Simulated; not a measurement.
**The perfect Al wire of staggered 4-rings**

Wanted: the relaxed geometry and the bands of the Al wire of staggered 4-rings.

Program: an electronic-structure code. Level of theory: DFT PBE, plane waves, PAW; relaxation of a wire's period, in the first sound run; inputs show where later runs differ. Results are calculated unless marked as measured.

### 1. The structure

The cell holds 8 atoms: 8 Al. Cell: a = 10.759 Å, b = 10.759 Å, c = 4.685 Å, α = 90.0°, β = 90.0°, γ = 90.0°. Vacuum lies along a and b. The structure's axis is c.

Structure file:

```cif
data_structure
_symmetry_space_group_name_H-M 'P 1'
_symmetry_Int_Tables_number 1
_cell_length_a 10.7590
_cell_length_b 10.7590
_cell_length_c 4.6850
_cell_angle_alpha 90.000
_cell_angle_beta 90.000
_cell_angle_gamma 90.000
_cell_volume 542.32
loop_
_atom_site_label
_atom_site_type_symbol
_atom_site_fract_x
_atom_site_fract_y
_atom_site_fract_z
_atom_site_occupancy
Al1 Al 0.31601 0.50001 0.00000 1
Al2 Al 0.50001 0.68400 0.00000 1
Al3 Al 0.50001 0.31601 0.00000 1
Al4 Al 0.68400 0.50001 0.00000 1
Al5 Al 0.36991 0.63011 0.50000 1
Al6 Al 0.36991 0.36991 0.50000 1
Al7 Al 0.63011 0.63011 0.50000 1
Al8 Al 0.63011 0.36991 0.50000 1
```

### 2. Relaxation of atoms and period

Band widths follow the bond lengths, so the wire is relaxed first. The atoms and the third cell vector are free; the box across stays fixed as vacuum. A Fermi-Dirac smearing is set since the result may be a metal. The pressure printed is a third of the stress's trace over the whole box, vacuum included; only the stress along the axis is relaxed.

Contents of input.yaml:

```yaml
crystal:
  lattice:
    - [10.759, 0.0, 0.0]
    - [0.0, 10.759, 0.0]
    - [0.0, 0.0, 4.6850066894]
  atoms:
    - { symbol: Al, position: [0.316014499, 0.500009295, 0.0] }
    - { symbol: Al, position: [0.500009295, 0.68400409, 0.0] }
    - { symbol: Al, position: [0.500009295, 0.316014499, 0.0] }
    - { symbol: Al, position: [0.68400409, 0.500009295, 0.0] }
    - { symbol: Al, position: [0.369905327, 0.630113262, 0.5] }
    - { symbol: Al, position: [0.369905327, 0.369905327, 0.5] }
    - { symbol: Al, position: [0.630113262, 0.630113262, 0.5] }
    - { symbol: Al, position: [0.630113262, 0.369905327, 0.5] }
kpoints:
  mp_grid: { grid: [1, 1, 18] }
scf:
  occupations: { method: fermi_dirac, width: 0.05 }
hamiltonian:
  xc: pbe
relax:
  cell: { fix: [a, b, alpha, beta, gamma] }
  max_steps: 60
```

Launch:

```console
$ dft run input.yaml --threads 8 --pin off --max-ram 16384MiB --backend cpu --events-out ev --progress --plain --runs-dir out
```

Numbers of over 12 decimals in the logs are rounded to 6 here.

Output:

```text
Engine: dft, aarch64-unknown-linux-gnu
Pseudopotentials: kind: paw
Pseudopotential: Al, paw, valence charge 3, recommended cutoff 420 eV (normal), Al.paw
Functional definition: PBE
  parameter kappa = 0.804
  parameter beta = 0.066725
  exchange = pbe_x(kappa = kappa, mu = beta*pi^2/3)
  correlation = pbe_c(beta = beta)
Crystal: 8 atoms, lattice volume = 542.318 Å³
Basis set: ecut = 420 eV, 10555 PW (Γ), exchange–correlation on 144×144×64 points (8 copies of the dense FFT grid, shifted against one another)
Bands: 20, of which v1, the nominal top of the filled ones, is band 12 counted from 1 (11 counted from 0)
Symmetry: 16 space group operations
Space group: P4/mmm (ITA 123), of the structure as read, at distance tolerance 8.2e-5 Å
k-points: 10 of 18
Non-local potential: Al, projectors of the file, l = 0: 2, l = 1: 2, l = 2: 1
PAW form: soft (Blöchl's): semilocal exchange-correlation on the pseudo side does not see the compensation charge
PAW one-centre angular grid: Al, 110 points (default); XC on 64 Gauss nodes
Initial density: superposition of atomic densities (neutral atoms: chi_scale 0, normalization atom), corrected by the library's trained network
Initial wavefunctions: pseudopotential atomic-orbital guess
Functional: x = pbe(κ = 0.804, μ = 0.219515), c = pbe(β = 0.066725)
SCF iter   1: F=—  HF=-4293.357354 eV  |F-HF|=—  |Δ(HF+E_count)|=         —  Δρ=1.90e-3  dr2=3.55e-2  ethr=1.77e-3  ⟨swp⟩=9.1  Hψ=1399  notcnv=0
preconditioner: auto → LDOS  [metal: Δε(μ)=0.105 eV  Ē_g=5.078 eV  σ=0.050 eV  W_gap=0.46  n_scr=38 (ndim 8)  ℏωp=7.8 eV  f_vac=0.439  D(μ)=4.92/eV (n_scr^D=12)  β→1.0]
SCF iter   2: F=—  HF=-4293.353804 eV  |F-HF|=—  |Δ(HF+E_count)|=   3.55e-3  Δρ=5.26e-4  dr2=6.15e-3  ethr=1.48e-4  ⟨swp⟩=3.2  Hψ=466  notcnv=0
SCF iter   3: F=—  HF=-4293.354155 eV  |F-HF|=—  |Δ(HF+E_count)|=   3.51e-4  Δρ=2.66e-4  dr2=8.67e-4  ethr=2.56e-5  ⟨swp⟩=2.0  Hψ=352  notcnv=0
SCF iter   4: F=—  HF=-4293.354235 eV  |F-HF|=—  |Δ(HF+E_count)|=   7.99e-5  Δρ=7.65e-5  dr2=6.58e-5  ethr=3.61e-6  ⟨swp⟩=2.4  Hψ=334  notcnv=0
SCF iter   5: F=—  HF=-4293.354126 eV  |F-HF|=—  |Δ(HF+E_count)|=   1.10e-4  Δρ=2.48e-5  dr2=7.25e-6  ethr=2.74e-7  ⟨swp⟩=2.7  Hψ=325  notcnv=0
SCF iter   6: F=—  HF=-4293.354125 eV  |F-HF|=—  |Δ(HF+E_count)|=   1.36e-7  Δρ=4.65e-6  dr2=2.35e-7  ethr=3.02e-8  ⟨swp⟩=2.6  Hψ=326  notcnv=0
SCF iter   7: F=-4293.354125 eV  HF=-4293.354125 eV  |F-HF|=7.73e-11  |Δ(HF+E_count)|=  4.24e-10  Δρ=6.15e-7  dr2=3.38e-9  ethr=4.17e-10  ⟨swp⟩=5.0  Hψ=697  notcnv=0
SCF 1 converged in 7 iterations: F = -4293.354125 eV  dr2 = 3.38e-9
  greatest PAW one-centre occupation: 0.488 electrons in one spin orbital (limit 2), on the Al atom at site 3 (counted from 0), in its partial waves of l = 0
relax step   1: F+E_penalty+E_count = -4293.35412538 eV  Δ(F+E_penalty+E_count) = +0.000e0 eV  max|allowed force component| = 5.844e-2 eV/Å  Δτ_max = 0.0000 Å  P = -0.791 GPa  Ω = 542.318 Å³  fix = [a, b, alpha, beta, gamma]  reactions: a -0.220, b -0.220 GPa  (7 SCF iters, dr2 threshold 1.00e-7 eV, accepted)
Crystal: 8 atoms, lattice volume = 518.342 Å³
Basis set: ecut = 420 eV, 10147 PW (Γ), exchange–correlation on 144×144×64 points (8 copies of the dense FFT grid, shifted against one another)
Initial density: handed on by an earlier stage of this run
Initial wavefunctions: those handed on with the density
iter 1 solved again at ethr=2.27e-4 eV; its pass at ethr=3.10e-3 eV (dr2=5.46e-2 eV) is discarded
SCF iter   1: F=—  HF=-4293.584385 eV  |F-HF|=—  |Δ(HF+E_count)|=         —  Δρ=2.10e-3  dr2=5.69e-2  ethr=2.27e-4  ⟨swp⟩=1.8  Hψ=1385  notcnv=0
preconditioner: auto → LDOS  [insulator: Δε(μ)=0.124 eV  Ē_g=5.242 eV  σ=0.050 eV  W_gap=0.50  n_scr=38 (ndim 8)  ℏωp=8.0 eV  f_vac=0.440  D(μ)=5.15/eV (n_scr^D=20)  ε∞_Penn≈3.3  β→1.0]
SCF iter   2: F=—  HF=-4293.562414 eV  |F-HF|=—  |Δ(HF+E_count)|=   2.20e-2  Δρ=6.54e-4  dr2=2.78e-3  ethr=2.27e-4  ⟨swp⟩=2.3  Hψ=377  notcnv=0
SCF iter   3: F=—  HF=-4293.564321 eV  |F-HF|=—  |Δ(HF+E_count)|=   1.91e-3  Δρ=1.78e-4  dr2=1.02e-3  ethr=1.16e-5  ⟨swp⟩=2.1  Hψ=375  notcnv=0
SCF iter   4: F=—  HF=-4293.564234 eV  |F-HF|=—  |Δ(HF+E_count)|=   8.68e-5  Δρ=6.48e-5  dr2=1.15e-4  ethr=4.24e-6  ⟨swp⟩=2.9  Hψ=321  notcnv=0
SCF iter   5: F=—  HF=-4293.564295 eV  |F-HF|=—  |Δ(HF+E_count)|=   6.11e-5  Δρ=1.53e-5  dr2=8.37e-6  ethr=4.79e-7  ⟨swp⟩=2.2  Hψ=274  notcnv=0
SCF iter   6: F=-4293.564294 eV  HF=-4293.564294 eV  |F-HF|=7.28e-8  |Δ(HF+E_count)|=   1.51e-6  Δρ=1.70e-6  dr2=1.12e-7  ethr=3.33e-9  ⟨swp⟩=4.0  Hψ=846  notcnv=0
SCF 2 converged in 6 iterations: F = -4293.564294 eV  dr2 = 1.12e-7
relax step   2: F+E_penalty+E_count = -4293.56429387 eV  Δ(F+E_penalty+E_count) = -2.102e-1 eV  max|allowed force component| = 9.563e-2 eV/Å  Δτ_max = 0.0187 Å  P = -0.027 GPa  Ω = 518.342 Å³  energy of the carried Pulay correction = +2.161e-3 eV  fix = [a, b, alpha, beta, gamma]  reactions: a +0.128, b +0.128 GPa  (6 SCF iters, dr2 threshold 8.00e-7 eV, accepted)
Crystal: 8 atoms, lattice volume = 503.371 Å³
Basis set: ecut = 420 eV, 9883 PW (Γ), exchange–correlation on 144×144×64 points (8 copies of the dense FFT grid, shifted against one another)
iter 1 solved again at ethr=3.63e-4 eV; its pass at ethr=3.10e-3 eV (dr2=8.72e-2 eV) is discarded
SCF iter   1: F=—  HF=-4293.589321 eV  |F-HF|=—  |Δ(HF+E_count)|=         —  Δρ=1.98e-3  dr2=8.35e-2  ethr=3.63e-4  ⟨swp⟩=1.4  Hψ=1461  notcnv=0
preconditioner: auto → LDOS  [metal: Δε(μ)=0.085 eV  Ē_g=5.195 eV  σ=0.050 eV  W_gap=0.38  n_scr=30 (ndim 8)  ℏωp=8.1 eV  f_vac=0.422  D(μ)=6.23/eV (n_scr^D=22)  β→1.0]
SCF iter   2: F=—  HF=-4293.569264 eV  |F-HF|=—  |Δ(HF+E_count)|=   2.01e-2  Δρ=1.18e-3  dr2=1.76e-2  ethr=3.48e-4  ⟨swp⟩=3.1  Hψ=411  notcnv=0
SCF iter   3: F=—  HF=-4293.570307 eV  |F-HF|=—  |Δ(HF+E_count)|=   1.04e-3  Δρ=2.26e-4  dr2=5.80e-4  ethr=7.34e-5  ⟨swp⟩=2.1  Hψ=360  notcnv=0
SCF iter   4: F=—  HF=-4293.570383 eV  |F-HF|=—  |Δ(HF+E_count)|=   7.66e-5  Δρ=4.21e-5  dr2=1.39e-5  ethr=2.42e-6  ⟨swp⟩=2.1  Hψ=344  notcnv=0
SCF iter   5: F=—  HF=-4293.570729 eV  |F-HF|=—  |Δ(HF+E_count)|=   3.45e-4  Δρ=7.96e-6  dr2=4.80e-7  ethr=2.38e-9  ⟨swp⟩=4.3  Hψ=953  notcnv=0
SCF iter   6: F=-4293.570729 eV  HF=-4293.570729 eV  |F-HF|=1.08e-8  |Δ(HF+E_count)|=   7.54e-7  Δρ=1.28e-6  dr2=1.26e-8  ethr=2.00e-9  ⟨swp⟩=3.0  Hψ=795  notcnv=0
SCF 3 converged in 6 iterations: F = -4293.570729 eV  dr2 = 1.26e-8
  greatest PAW one-centre occupation: 0.491 electrons in one spin orbital (limit 2), on the Al atom at site 3 (counted from 0), in its partial waves of l = 0
relax step   3: F+E_penalty+E_count = -4293.57072940 eV  Δ(F+E_penalty+E_count) = -6.436e-3 eV  max|allowed force component| = 8.843e-2 eV/Å  Δτ_max = 0.0818 Å  P = -0.113 GPa  Ω = 503.371 Å³  energy of the carried Pulay correction = +3.561e-3 eV  fix = [a, b, alpha, beta, gamma]  reactions: a -0.332, b -0.332 GPa  (6 SCF iters, dr2 threshold 5.72e-7 eV, accepted)
[...]
relax step   4: F+E_penalty+E_count = -4293.57617499 eV  Δ(F+E_penalty+E_count) = -5.446e-3 eV  max|allowed force component| = 5.915e-3 eV/Å  Δτ_max = 0.0379 Å  P = -0.093 GPa  Ω = 510.600 Å³  energy of the carried Pulay correction = +2.880e-3 eV  fix = [a, b, alpha, beta, gamma]  reactions: a -0.090, b -0.090 GPa  (5 SCF iters, dr2 threshold 4.89e-7 eV, accepted)
[...]
relax step   5: F+E_penalty+E_count = -4293.57783202 eV  Δ(F+E_penalty+E_count) = -1.657e-3 eV  max|allowed force component| = 1.846e-2 eV/Å  Δτ_max = 0.0045 Å  P = -0.081 GPa  Ω = 509.221 Å³  energy of the carried Pulay correction = +3.009e-3 eV  fix = [a, b, alpha, beta, gamma]  reactions: a -0.053, b -0.053 GPa  (5 SCF iters, dr2 threshold 2.51e-8 eV, accepted)
[...]
relax step   6: F+E_penalty+E_count = -4293.58106022 eV  Δ(F+E_penalty+E_count) = -3.228e-3 eV  max|allowed force component| = 5.747e-4 eV/Å  Δτ_max = 0.0128 Å  P = -0.051 GPa  Ω = 506.008 Å³  energy of the carried Pulay correction = +3.311e-3 eV  fix = [a, b, alpha, beta, gamma]  reactions: a -0.102, b -0.102 GPa  (5 SCF iters, dr2 threshold 4.81e-8 eV, accepted)
Basis set: ecut = 420 eV, 9955 PW (Γ), exchange–correlation on 144×144×60 points (8 copies of the dense FFT grid, shifted against one another)
Initial wavefunctions: pseudopotential atomic-orbital guess (no wavefunctions were taken with the density)
iter 1 solved again at ethr=8.92e-7 eV; its pass at ethr=3.10e-3 eV (dr2=2.14e-4 eV) is discarded
SCF iter   1: F=—  HF=-4293.579248 eV  |F-HF|=—  |Δ(HF+E_count)|=         —  Δρ=2.45e-5  dr2=2.99e-7  ethr=8.92e-7  ⟨swp⟩=3.7  Hψ=1958  notcnv=0
eigensolver tolerance schedule: the retry pair's looser diagonalisation over-reported the residual by 715.55 of it (diagonalisation noise at 0.26 of the residual, at the tolerance the schedule requests for it); recorded, not acted on — ethr = c·dr2/N_el stays at c = 1.0e-1
preconditioner: auto → LDOS  [insulator: Δε(μ)=0.257 eV  Ē_g=5.236 eV  σ=0.050 eV  W_gap=0.69  n_scr=30 (ndim 8)  ℏωp=8.1 eV  f_vac=0.433  D(μ)=7.01/eV (n_scr^D=30)  ε∞_Penn≈3.4  β→1.0]
SCF iter   2: F=—  HF=-4293.579258 eV  |F-HF|=—  |Δ(HF+E_count)|=   9.79e-6  Δρ=1.97e-6  dr2=3.28e-8  ethr=1.24e-9  ⟨swp⟩=3.1  Hψ=462  notcnv=0
SCF iter   3: F=—  HF=-4293.579258 eV  |F-HF|=—  |Δ(HF+E_count)|=   2.02e-8  Δρ=5.54e-7  dr2=3.07e-9  ethr=1.37e-10  ⟨swp⟩=2.3  Hψ=309  notcnv=0
SCF iter   4: F=—  HF=-4293.579258 eV  |F-HF|=—  |Δ(HF+E_count)|=  6.80e-10  Δρ=1.18e-7  dr2=1.92e-10  ethr=1.28e-11  ⟨swp⟩=2.1  Hψ=306  notcnv=0
SCF iter   5: F=-4293.579258 eV  HF=-4293.579258 eV  |F-HF|=1.00e-11  |Δ(HF+E_count)|=  5.91e-11  Δρ=4.15e-8  dr2=2.05e-11  ethr=1.00e-12  ⟨swp⟩=5.2  Hψ=720  notcnv=0
SCF 7 converged in 5 iterations: F = -4293.579258 eV  dr2 = 2.05e-11
  greatest PAW one-centre occupation: 0.490 electrons in one spin orbital (limit 2), on the Al atom at site 6 (counted from 0), in its partial waves of l = 0
relax step   7: F+E_penalty+E_count = -4293.57925778 eV  Δ(F+E_penalty+E_count) = +1.802e-3 eV  max|allowed force component| = 6.322e-4 eV/Å  Δτ_max = 0.0000 Å  P = -0.059 GPa  Ω = 506.008 Å³  fix = [a, b, alpha, beta, gamma]  reactions: a -0.107, b -0.107 GPa  stress off target by 3.62e-2 GPa on what of the cell is left free  SCF on the basis re-selected at this cell (its energy is not comparable with the rows above)  (5 SCF iters)
basis re-selected at this cell: Δ(F+E_penalty+E_count) = +1.802e-3 eV, ΔP = -0.008 GPa vs the last step (what re-selecting the basis moved, of the pressure what is left beyond the Pulay correction that the steps carried, after the strain that the cell walked since its last selection, with what the two solves' SCF thresholds leave and, on support functions, any second-order correction that the steps lacked; it is no measure of the basis error at this ecutwfc). The dense FFT grid was sized anew with the basis: this SCF ran on 72×72×30 points, the steps before it on 72×72×32, so part of this shift can come from that change (see relax.cell in the input reference). [rest of the remark cut]
SCF converged after 5 iterations
Free energy (F): -4293.579258 eV
Harris-Foulkes:  -4293.579258 eV  (|F-HF|=1.00e-11)
Internal energy: -4293.523093 eV  (E = F + TS)
E sigma→0 (E₀):  -4293.551175 eV
Entropy (-TS):   -0.056165 eV (-7.021 meV/atom)
Fermi energy:    -0.720120 eV
--- Per-component energies (eV) ---
  E_band       = -104.957424
  E_kinetic    = 162.494605
  E_local      = -1105.044100  (includes V_loc(G=0)·N_el)
  E_nonlocal   = 87.906925
  E_hartree    = 496.502291
  E_xc         = -304.807983
  E_vxc        = -213.748320  (∫ρ·V_xc dr)
  E_paw        = -3738.840471  (= ΣΔE_a)
  E_vpaw       = -29.570963  (= ΣTr[D̂ρ^β])
  E_aug_tail   = -0.000016  (compensation charges beyond the density's cutoff)
  E_ewald      = 108.265656
  E_smearing   = -0.056165  (= −TS)
  E_closure    = -0.000000  (closes the sum)
  Σ components = -4293.579258   (vs F -4293.579258, Δ=0.00e0)
--- Forces (eV/Å), atoms counted from 1 ---
  atom   1  Al     0.00063219     0.00000000     0.00000000
  atom   2  Al    -0.00000000    -0.00063219     0.00000000
  atom   3  Al    -0.00000000     0.00063219     0.00000000
  atom   4  Al    -0.00063219     0.00000000     0.00000000
  atom   5  Al    -0.00035637     0.00035637     0.00000000
  atom   6  Al    -0.00035637    -0.00035637     0.00000000
  atom   7  Al     0.00035637     0.00035637     0.00000000
  atom   8  Al     0.00035637    -0.00035637     0.00000000
  max |Σ_I F_I| component: 2.71e-19 eV/Å
--- Stress (GPa, compression-positive) ---
       -0.106882       0.000000      -0.000000
        0.000000      -0.106882       0.000000
       -0.000000       0.000000       0.036240
  P = ⅓ Tr σ = -0.0592 GPa (-0.592 kbar)
--- Relaxed structure (6 steps of the walk, 6 accepted, 1 SCFs on fresh bases) ---
  F+E_penalty+E_count = -4293.57925778 eV   max|allowed force component| = 6.322e-4 eV/Å   (the final SCF, on the basis selected at the relaxed cell)
  cell:  # Å, volume = 506.0085 Å³
    - [10.759, 0.0, 0.0]
    - [0.0, 10.759, 0.0]
    - [0.0, 0.0, 4.371334]
  atoms:
    - { symbol: Al, position: [0.310154, 0.500009294625, 0.0] }
    - { symbol: Al, position: [0.500009294625, 0.689864, 0.0] }
    - { symbol: Al, position: [0.500009294625, 0.310154, 0.0] }
    - { symbol: Al, position: [0.689864, 0.500009294625, 0.0] }
    - { symbol: Al, position: [0.364647, 0.635371, 0.500000] }
    - { symbol: Al, position: [0.364647, 0.364647, 0.500000] }
    - { symbol: Al, position: [0.635371, 0.635371, 0.500000] }
    - { symbol: Al, position: [0.635371, 0.364647, 0.500000] }
```

Run time: 8.5 s. Hardware: 8 threads of Arm Neoverse V1, shared host; peak memory 1 GiB.

Relaxation path:

```
step  energy less that of the first step (eV)  largest force component (eV/Å)  pressure (GPa)  volume (Å³)
   1                                   0.0000                          0.0584           -0.79       542.32
   2                                  -0.2102                          0.0956           -0.03       518.34
   3                                  -0.2166                          0.0884           -0.11       503.37
   4                                  -0.2221                          0.0059           -0.09       510.60
   5                                  -0.2237                          0.0185           -0.08       509.22
   6                                  -0.2269                          0.0006           -0.05       506.01
  7*                                  -0.2251                          0.0006           -0.06       506.01
```

Relaxation steps marked * repeat the geometry before them on a plane-wave basis chosen anew for their cell, so energy and pressure can jump there.

The run keeps the 16 symmetry operations that it works with, so distortions that break them were not tested.

```
cell as run  before  after  change
      c (Å)   4.685  4.371  -6.7 %
```

The atoms that moved most (Å, along periodic axes as changes of fractional coordinates times the final cell, across vacuum about the mean position):

```
atom      dx      dy     dz  length
 Al7   0.057   0.057  0.000   0.080
 Al5  -0.057   0.057  0.000   0.080
 Al8   0.057  -0.057  0.000   0.080
 Al6  -0.057  -0.057  0.000   0.080
 Al4   0.063   0.000  0.000   0.063
 Al2   0.000   0.063  0.000   0.063
 Al1  -0.063   0.000  0.000   0.063
 Al3   0.000  -0.063  0.000   0.063
```

Numbers from this step:

* energy at zero smearing: -4293.5512 eV
* cell length along the wire: 4.371 Å

The cell's length comes to 4.371 Å with spin left out.

(Continued in part 2 of 3.)

[Logs are printed without paths, hosts, clocks, repeated set-up lines and the standing remarks that a program may print on its own settings, such as how far it seeks lower states.]

[Hosts, paths, dates, database ids (printed as entryN), source tags and the programs' standing remarks are cut or masked in the printed files.]
